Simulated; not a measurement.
**SnGe (model cell, started as rocksalt type): phonon inputs changed**

Wanted: the effect of changed and faulty phonon settings on SnGe (model cell, started as rocksalt type).

Program: an electronic-structure code. Level of theory: DFT PBEsol, scalar-relativistic, plane waves, PAW; PAW set soft_1. Results are calculated unless marked as measured.

This is a report of a sequence of runs, with most program output left out.

The structure was built from a prototype and need not be the compound's stable phase.

### 1. Starting point

It takes space group Fm-3m (No. 225, cubic). The conventional cell has a = 5.704 Å, b = 5.704 Å, c = 5.704 Å, α = 90.00°, β = 90.00°, γ = 90.00°. Ge has 6 Sn at 2.85 Å nearest. Nearest to Sn lie 6 Ge at 2.85 Å. Farther neighbours are not listed.

### 2. Modes at Γ

The cell comes from relaxations at this level that are not shown. The zone centre comes first: it holds the modes that light can see, as far as symmetry allows. No field response is asked, since the mesh shows no gap.

File input.yaml:

```yaml
crystal:
  lattice:
    - [0.0, 2.8520754066, 2.8520754066]
    - [2.8520754066, 0.0, 2.8520754066]
    - [2.8520754066, 2.8520754066, 0.0]
  atoms:
    - { symbol: Ge, position: [0.0, 0.0, 0.0] }
    - { symbol: Sn, position: [0.5, 0.5, 0.5] }
kpoints:
  mp_grid: { grid: [12, 12, 12] }
hamiltonian:
  xc: pbesol
  pseudopotentials: { kind: paw, paw: { folder: soft_1 }, xc_functional: pbe }
scf:
  occupations: { method: methfessel_paxton, width: 0.2 }
output:
  eigenvalues: true
phonons:
  method: dfpt
```

Run with:

```sh
dft run input.yaml --threads 4 --pin off --max-ram 10240MiB --backend cpu --events-out ev --progress --plain --runs-dir out
```

Wall time 9.2 s (4 threads of Arm Neoverse V2, shared host); peak memory 0.68 GiB; 34 s of CPU time.

This step gave:

```yaml
volume_per_atom: 23.20 Å³
gap_on_the_k_mesh: 0 eV
sum_rule_residual_before_enforcement: 1.52e-5 eV/Å²
point_group: m-3m
highest_optical_mode_at_the_zone_centre_no_lo_to_term: 137.2 cm⁻¹
lowest_optical_zone_centre_mode: 137.2 cm⁻¹
```

Patterns of degenerate modes are one choice out of their space. The modes at Γ (shares of kinetic energy by element, %):

| mode | frequency (cm⁻¹) | symmetry | Ge % | Sn % |
| --- | --- | --- | --- | --- |
| 1 | 0.0 | acoustic | 38 | 62 |
| 2 | 0.0 | acoustic | 38 | 62 |
| 3 | 0.0 | acoustic | 38 | 62 |
| 4 | 137.2 | T1u | 62 | 38 |
| 5 | 137.2 | T1u | 62 | 38 |
| 6 | 137.2 | T1u | 62 | 38 |

Displacements in mode 4 (137.2 cm⁻¹), the largest set to 1:
```
Ge1  0.00  0.00  1.00
Sn2  0.00  0.00 -0.61
```

Before it was imposed, the acoustic sum rule was missed by 1.5e-5 eV/Å². Small misses are needed for a sound result but don't prove that mesh and cutoff are converged. The lowest optical mode is real, 137 cm⁻¹.

### 3. The dispersion

Stability and thermal properties need the whole zone. Linear response on a 4×4×4 q mesh gives force constants as far as a supercell of that size would.

input.yaml: that of step 2 with these lines changed.

```diff
@@ -19 +19,8 @@
   method: dfpt
+  qmesh: [4, 4, 4]
+  temperatures: { t_max: 1000, t_step: 50 }
+  qpath:
+    path:
+      - [[0.0, 0.0, 0.0], [0.5, 0.0, 0.5], [0.625, 0.25, 0.625]]
+      - [[0.375, 0.375, 0.75], [0.0, 0.0, 0.0], [0.5, 0.5, 0.5], [0.5, 0.25, 0.75], [0.5, 0.0, 0.5]]
+    npoints: 10
```

Wall time 4.5 min (4 threads); peak memory 3.4 GiB; 18 min of CPU time.

This step gave:

- sum-rule residual before enforcement: 1.48e-5 eV/Å²
- lowest frequency on the path: -18.60 cm⁻¹
- highest frequency on the path or at a solved wavevector: 158.7 cm⁻¹
- lowest mode on the q mesh (acoustic modes at Γ apart): -11.47 cm⁻¹

Frequencies (cm⁻¹) solved at each irreducible wavevector; negative means imaginary. Frequencies by wavevector, by row:

| q in reciprocal lattice units | star | mode 1 | mode 2 | mode 3 | mode 4 | mode 5 | mode 6 |
| --- | --- | --- | --- | --- | --- | --- | --- |
| 0 0 0 | 1 | 0 | 0 | 0 | 137.2 | 137.2 | 137.2 |
| 0 0 0.25 | 8 | 57.2 | 57.2 | 77.8 | 102.5 | 102.5 | 108.7 |
| 0 0 -0.5 | 4 | 91.5 | 91.5 | 108.5 | 108.5 | 115.8 | 129.4 |
| 0 0.25 0.25 | 6 | 12.3 | 12.3 | 95.2 | 109 | 142.9 | 142.9 |
| 0 0.25 -0.5 | 24 | 56.1 | 68.4 | 74 | 126.3 | 133.5 | 148.8 |
| 0 0.25 -0.25 | 12 | 35.8 | 78.7 | 103.1 | 103.1 | 120.2 | 138.2 |
| 0 -0.5 -0.5 | 3 | -11.5 | -11.5 | 37.9 | 153.6 | 153.6 | 153.6 |
| 0.25 -0.5 -0.25 | 6 | 37.3 | 37.3 | 97.7 | 120.3 | 147.5 | 147.5 |

Symmetry leaves 8 wavevectors to solve. The lowest mode among them, the acoustic zeros apart, lies at q = (0, -0.5, -0.5) and is imaginary, 11.5i cm⁻¹, so the energy falls along it. Between them the interpolated path dips to 19i cm⁻¹.

### 4. Test: a key typed from memory

The change under test: a key typed from memory. Against the base run the input also has no q mesh and a cap on SCF iterations.

This step: DFT PBEsol, scalar-relativistic, plane waves, PAW.

input.yaml, the sections that differ from step 3:

```yaml
scf:
  occupations: { method: methfessel_paxton, width: 0.2 }
  max_iter: 90
phonons:
  method: dfpt
  dielectrics: [2, 2, 2]
# crystal, kpoints, hamiltonian, output: as in step 3
```

Run time: 0.02 s. Hardware: 4 threads; peak memory 0.023 GiB.

The input was rejected at the start.

The program's message: “Error: YAML parse error: error: line 21 column 3: unknown field `dielectrics`, expected one of method, supercell, amplitude, qpath, qmesh, interpolated_qmesh, qpoints, eigenvectors, temperatures, dr2_ …”

A key was misspelt on purpose.

### 5. Test: cold smearing 0.2 eV

The change under test: cold smearing 0.2 eV. Smearing changes how the states near the Fermi level or the gap screen a displacement. Against the base run the input also has a 2×2×2 q mesh.

This step: DFT PBEsol, scalar-relativistic, plane waves, PAW; PAW set soft_1.

input.yaml, the sections that differ from step 4:

```yaml
scf:
  occupations: { method: cold, width: 0.2 }
phonons:
  method: dfpt
  qmesh: [2, 2, 2]
  temperatures: { t_max: 1000, t_step: 50 }
  qpath:
    path:
      - [[0.0, 0.0, 0.0], [0.5, 0.0, 0.5], [0.625, 0.25, 0.625]]
      - [[0.375, 0.375, 0.75], [0.0, 0.0, 0.0], [0.5, 0.5, 0.5], [0.5, 0.25, 0.75], [0.5, 0.0, 0.5]]
    npoints: 10
# crystal, kpoints, hamiltonian, output: as in step 4
```

It took 42 s on 4 threads; peak memory 1.2 GiB; 2.7 min of CPU time.

Numbers from this step:

- sum-rule residual before enforcement: 1.49e-5 eV/Å²
- lowest frequency on the path: -9.517 cm⁻¹
- highest frequency on the path or at a solved wavevector: 155.6 cm⁻¹
- highest optical mode at the zone centre (no LO-TO term): 135.8 cm⁻¹
- lowest optical zone-centre mode: 135.8 cm⁻¹
- lowest mode on the q mesh (acoustic modes at Γ apart): -9.52 cm⁻¹

Frequencies (cm⁻¹) solved at each irreducible wavevector; negative means imaginary. Frequencies by wavevector, by row:

| q in reciprocal lattice units | star | mode 1 | mode 2 | mode 3 | mode 4 | mode 5 | mode 6 |
| --- | --- | --- | --- | --- | --- | --- | --- |
| 0 0 0 | 1 | 0 | 0 | 0 | 135.8 | 135.8 | 135.8 |
| 0 0 -0.5 | 4 | 92 | 92 | 110 | 110 | 116.1 | 130.3 |
| 0 -0.5 -0.5 | 3 | -9.5 | -9.5 | 38.7 | 153.5 | 153.5 | 155.6 |

Patterns of degenerate modes are one choice out of their space. The modes at Γ (shares of kinetic energy by element, %):

| mode | frequency (cm⁻¹) | symmetry | Ge % | Sn % |
| --- | --- | --- | --- | --- |
| 1 | 0.0 | acoustic | 38 | 62 |
| 2 | 0.0 | acoustic | 38 | 62 |
| 3 | 0.0 | acoustic | 38 | 62 |
| 4 | 135.8 | T1u | 62 | 38 |
| 5 | 135.8 | T1u | 62 | 38 |
| 6 | 135.8 | T1u | 62 | 38 |

With cold smearing 0.2 eV the modes at Γ move by up to 1.4 cm⁻¹.

### 6. Test: a typed displacement of 0.01 Å

The change under test: a typed displacement of 0.01 Å. A short step drowns in force noise and a long one picks up anharmonic terms. Against the base run the input also has finite displacements, to which this key belongs, in place of linear response, in a 2×2×2 supercell.

input.yaml: that of step 5 with these lines changed.

```diff
@@ -14,3 +14,3 @@
 scf:
-  occupations: { method: cold, width: 0.2 }
+  occupations: { method: methfessel_paxton, width: 0.2 }
 output:
@@ -18,4 +18,4 @@
 phonons:
-  method: dfpt
-  qmesh: [2, 2, 2]
+  method: fd
+  supercell: [2, 2, 2]
   temperatures: { t_max: 1000, t_step: 50 }
@@ -26 +26,2 @@
     npoints: 10
+  amplitude: 0.01
```

It took 67 s on 4 threads; peak memory 2 GiB.

This step gave:

```
atoms in the supercell                                  : 16
sum-rule residual before enforcement                    : 8.91e-5 eV/Å²
lowest frequency on the path                            : -11.46 cm⁻¹
highest frequency on the path or at a solved wavevector : 153.8 cm⁻¹
highest optical mode at the zone centre (no LO-TO term) : 137.3 cm⁻¹
lowest optical zone-centre mode                         : 137.3 cm⁻¹
```

Patterns of degenerate modes are one choice out of their space. Modes at Γ, with each element's share of the kinetic energy:

| mode | frequency (cm⁻¹) | symmetry | Ge % | Sn % |
| --- | --- | --- | --- | --- |
| 1 | 0.0 | acoustic | 38 | 62 |
| 2 | 0.0 | acoustic | 38 | 62 |
| 3 | 0.0 | acoustic | 38 | 62 |
| 4 | 137.3 | T1u | 62 | 38 |
| 5 | 137.3 | T1u | 62 | 38 |
| 6 | 137.3 | T1u | 62 | 38 |

With finite displacements and a typed displacement of 0.01 Å in place of linear response, the modes at Γ move by less than 0.1 cm⁻¹.

### 7. Outcome

```json
{
  "highest optical mode at the zone centre (no LO-TO term), base": "137 cm⁻¹",
  "lowest optical zone-centre mode, base": "137 cm⁻¹",
  "highest optical mode at the zone centre (no LO-TO term), cold smearing 0.2 eV": "136 cm⁻¹",
  "lowest optical zone-centre mode, cold smearing 0.2 eV": "136 cm⁻¹",
  "highest optical mode at the zone centre (no LO-TO term), a typed displacement of 0.01 Å": "137 cm⁻¹",
  "lowest optical zone-centre mode, a typed displacement of 0.01 Å": "137 cm⁻¹"
}
```

Of the tests that ran, the largest move (1.4 cm⁻¹) comes with cold smearing 0.2 eV. With a key typed from memory the run was refused at the start: a misspelt key. With cold smearing 0.2 eV the modes at Γ move by up to 1.4 cm⁻¹. With finite displacements and a typed displacement of 0.01 Å in place of linear response, the modes at Γ move by less than 0.1 cm⁻¹. The base run itself has imaginary modes: it ran to its end, but the structure is not a minimum. With no gap, or one that is small against the smearing, the frequencies hang on the k mesh and the smearing, most of all near Kohn anomalies. Spin-orbit coupling is left out, which can matter for the heavy elements here. The PAW files were made for PBE and serve the other functionals too. The starting cell was built on a prototype and not taken from a measurement, so the phase need not exist. These are harmonic frequencies at zero temperature: anharmonic shifts, linewidths and thermal expansion are left out.

[Logs are printed without paths, hosts, clocks, repeated set-up lines and the standing remarks that a program may print on its own settings, such as how far it seeks lower states.]

[Hosts, paths, dates, database ids (printed as entryN), source tags and the programs' standing remarks are cut or masked in the printed files.]
